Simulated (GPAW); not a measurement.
# SiCCl2 (chair-type functionalised monolayer): sheet polarisability, part 2 of 2

What do local fields do to the response of SiCCl2 (chair-type functionalised monolayer)?

GPAW 26.7.0; LDA and many-body steps on it, plane waves.

So far. Step 3 (RPA response): The static value is 1.79. Step 4 (RPA response, local-field cutoff (18×18×1 mesh, 181 …): The static value is 2.04.

## (5) RPA response, fewer bands (18×18×1 mesh, 13 bands, screening to 50 eV, broadening 0.2 eV)

Level of this step: linear response, RPA, on LDA, plane waves, PAW (GPAW).

File run.py:

```python
import json
import numpy as np
from gpaw.mpi import world
from gpaw.response.df import DielectricFunction

df = DielectricFunction('full.gpw',
    ecut=50,
    nbands=13,
    eta=0.2,
    frequencies={'type': 'nonlinear', 'domega0': 0.05, 'omega2': 10.0},
    intraband=False,
    truncation='2D',
    txt='df.txt')
res = {'optical': {}, 'eels': []}
for d in 'x':
    y0, y = df.get_polarizability(direction=d, xc='RPA', filename=None)
    res['optical'][d] = [y0.real, y0.imag, y.real, y.imag]
res['w'] = df.get_frequencies()
for q_c in []:
    res['eels'].append(df.get_eels_spectrum(q_c=q_c, xc='RPA', filename=None))

if world.rank == 0:
    with open('result.json', 'w') as f:
        json.dump(res, f, default=lambda x: x.tolist())
```

Started as:

```
mpirun -n 4 gpaw python run.py
```

Numbers of over 12 decimals in the logs are rounded to 6 here.

The program printed:

```text
Using integrator: PointIntegrator
NonLinearFrequencyDescriptor(from 0.000 to 22.329 eV, 233 points)
Nonperiodic BCs:  [False False  True]
Using integrator: PointIntegrator
NonLinearFrequencyDescriptor(from 0.000 to 22.329 eV, 233 points)
Nonperiodic BCs:  [False False  True]

Calculating chi0 body with:
    Ground state adapter containing:
    Number of spins: 1
    Number of kpoints: 324
    Number of irreducible kpoints: 37
    Number of completely occupied states: 11
    Number of partially occupied states: 11
    Occupied states memory: 6.04248046875 M / cpu

    Linear response parametrization:
    q_c: [0.0, 0.0, 0.0]
    Number of frequency points: 233
    Planewave cutoff: 50.0
    Number of bands: 13
    Number of planewaves: 95
    Broadening (eta): 0.2
    comm.size: 4
    kncomm.size: 4
    blockcomm.size: 1

    Memory estimate of potentially large arrays:
        chi0_wGG: 32.086563 M / cpu
Integrating chi0 body.

Symmetries of q_c:
    Direct symmetries (Uq -> q): 6
    Indirect symmetries (TUq -> q): 6
In total 12 allowed symmetries.

  [... matrices ...]
37 groups of equivalent kpoints. 88.580247% reduction.

Integral kind: spectral function

Calculating chi0 optical extensions with:
    Ground state adapter containing:
    Number of spins: 1
    Number of kpoints: 324
    Number of irreducible kpoints: 37
    Number of completely occupied states: 11
    Number of partially occupied states: 11
    Occupied states memory: 6.04248046875 M / cpu

    Linear response parametrization:
    Number of frequency points: 233
    Planewave cutoff: 50.0
    Number of bands: 13
    Number of planewaves: 95
    Broadening (eta): 0.2
Integrating chi0 head and wings.

Symmetries of q_c:
    Direct symmetries (Uq -> q): 6
    Indirect symmetries (TUq -> q): 6
In total 12 allowed symmetries.

  [... matrices ...]
37 groups of equivalent kpoints. 88.580247% reduction.

Integral kind: spectral function wings
```

Run time: 4.8 s. Hardware: 4 MPI ranks of Arm Neoverse V1, shared host; peak memory 1.4 GiB; 19 s of CPU time.

This step gave:

```
static polarisability of the sheet (Å) : 0.7912
the same without local fields          : 0.8038
```

## (6) RPA response, scissors (18×18×1 mesh, 181 bands, screening to 50 eV, broadening 0.2 eV)

run.py: that of step 5 with these lines changed.

```diff
@@ -7,3 +7,3 @@
     ecut=50,
-    nbands=13,
+    nbands=181,
     eta=0.2,
@@ -12,2 +12,3 @@
     truncation='2D',
+    eshift=0.5,
     txt='df.txt')
```

Started as:

```
mpirun -n 4 gpaw python run.py
```

The program printed:

```text
Using integrator: PointIntegrator
NonLinearFrequencyDescriptor(from 0.000 to 84.961 eV, 377 points)
Nonperiodic BCs:  [False False  True]
Using integrator: PointIntegrator
NonLinearFrequencyDescriptor(from 0.000 to 84.961 eV, 377 points)
Nonperiodic BCs:  [False False  True]

Calculating chi0 body with:
    Ground state adapter containing:
    Number of spins: 1
    Number of kpoints: 324
    Number of irreducible kpoints: 37
    Number of completely occupied states: 11
    Number of partially occupied states: 11
    Occupied states memory: 6.04248046875 M / cpu

[...]
Number of spins: 1
    Number of kpoints: 324
    Number of irreducible kpoints: 37
    Number of completely occupied states: 11
    Number of partially occupied states: 11
    Occupied states memory: 6.04248046875 M / cpu

    Linear response parametrization:
    Number of frequency points: 377
    Planewave cutoff: 50.0
    Number of bands: 181
    Number of planewaves: 95
    Broadening (eta): 0.2
Integrating chi0 head and wings.

Symmetries of q_c:
    Direct symmetries (Uq -> q): 6
    Indirect symmetries (TUq -> q): 6
In total 12 allowed symmetries.

  [... matrices ...]
37 groups of equivalent kpoints. 88.580247% reduction.

Integral kind: spectral function wings
```

The job ended after 23 s (4 MPI ranks; peak memory 2 GiB; 94 s of CPU time).

This step gave:

| Item | Value |
| --- | --- |
| static polarisability of the sheet (Å) | 1.693 |
| the same without local fields | 1.922 |

The static value is 1.69.

## (7) RPA response, unknown integration mode (18×18×1 mesh, 181 bands, screening to 30 eV, broadening 0.2 eV)

run.py: that of step 6 with these lines changed.

```diff
@@ -6,3 +6,3 @@
 df = DielectricFunction('full.gpw',
-    ecut=50,
+    ecut=30,
     nbands=181,
@@ -12,3 +12,3 @@
     truncation='2D',
-    eshift=0.5,
+    integrationmode='gaussian',
     txt='df.txt')
```

Started as:

```
mpirun -n 4 gpaw python run.py
```

The program printed:

```text

--- the script ended with ---
ValueError: Integration mode "gaussian" not implemented.
```

Wall time 12 s (4 MPI ranks); peak memory 0.68 GiB.

The run stopped with an error after 12 s.

The program's words: ValueError: Integration mode "gaussian" not implemented.

The fault put into this input: unknown integration mode.

## (8) The runs together

Times are wall times on 4 MPI ranks of Arm Neoverse V1, shared host, good to a factor of about two.

The polarisability of a sheet is α = (ε − 1) L / 4π, with L the height of the cell, and does not depend on L.

```
                                                                                              run  static polarisability (Å)  without local fields     time
                                                                                     RPA response                       1.79                  2.04  3.7 min
RPA response, local-field cutoff (18×18×1 mesh, 181 bands, screening to 15 eV, broadening 0.2 eV)                       2.04                  2.04     41 s
        RPA response, fewer bands (18×18×1 mesh, 13 bands, screening to 50 eV, broadening 0.2 eV)                       0.79                  0.80    4.8 s
          RPA response, scissors (18×18×1 mesh, 181 bands, screening to 50 eV, broadening 0.2 eV)                       1.69                  1.92     23 s
```

## (9) Outcome

- RPA response: static polarisability (Å) 1.79
- RPA response, local-field cutoff (18×18×1 mesh, 181 bands, screening to 15 eV, broadening 0.2 eV): static polarisability (Å) 2.04
- RPA response, fewer bands (18×18×1 mesh, 13 bands, screening to 50 eV, broadening 0.2 eV): static polarisability (Å) 0.79
- RPA response, scissors (18×18×1 mesh, 181 bands, screening to 50 eV, broadening 0.2 eV): static polarisability (Å) 1.69

**Reading.** In the optical limit the electronic static polarisability (Å) is 1.79, against 2.04 without local fields. RPA response, local-field cutoff (18×18×1 mesh, 181 bands, screening to 15 eV, broadening 0.2 eV): static polarisability (Å) = 2.04. RPA response, fewer bands (18×18×1 mesh, 13 bands, screening to 50 eV, broadening 0.2 eV): static polarisability (Å) = 0.79. RPA response, scissors (18×18×1 mesh, 181 bands, screening to 50 eV, broadening 0.2 eV): static polarisability (Å) = 1.69. ε(0) converges slowly with a Γ-centred mesh, and this one is not shown settled. Unless a shift is named, the levels are those of the density functional, and only a kernel with a long-range part can bind an exciton.

[Paths, hosts, dates, memory and timing lines, banners, echoed tables and standing remarks are left out of the program output.]

[Logs are printed without paths, hosts, clocks, repeated set-up lines and the standing remarks that a program may print on its own settings, such as how far it seeks lower states.]

[Runs of the session that timed out or met a known fault of the program may be left out.]

[Hosts, paths, dates, database ids (printed as entryN), source tags and the programs' standing remarks are cut or masked in the printed files.]
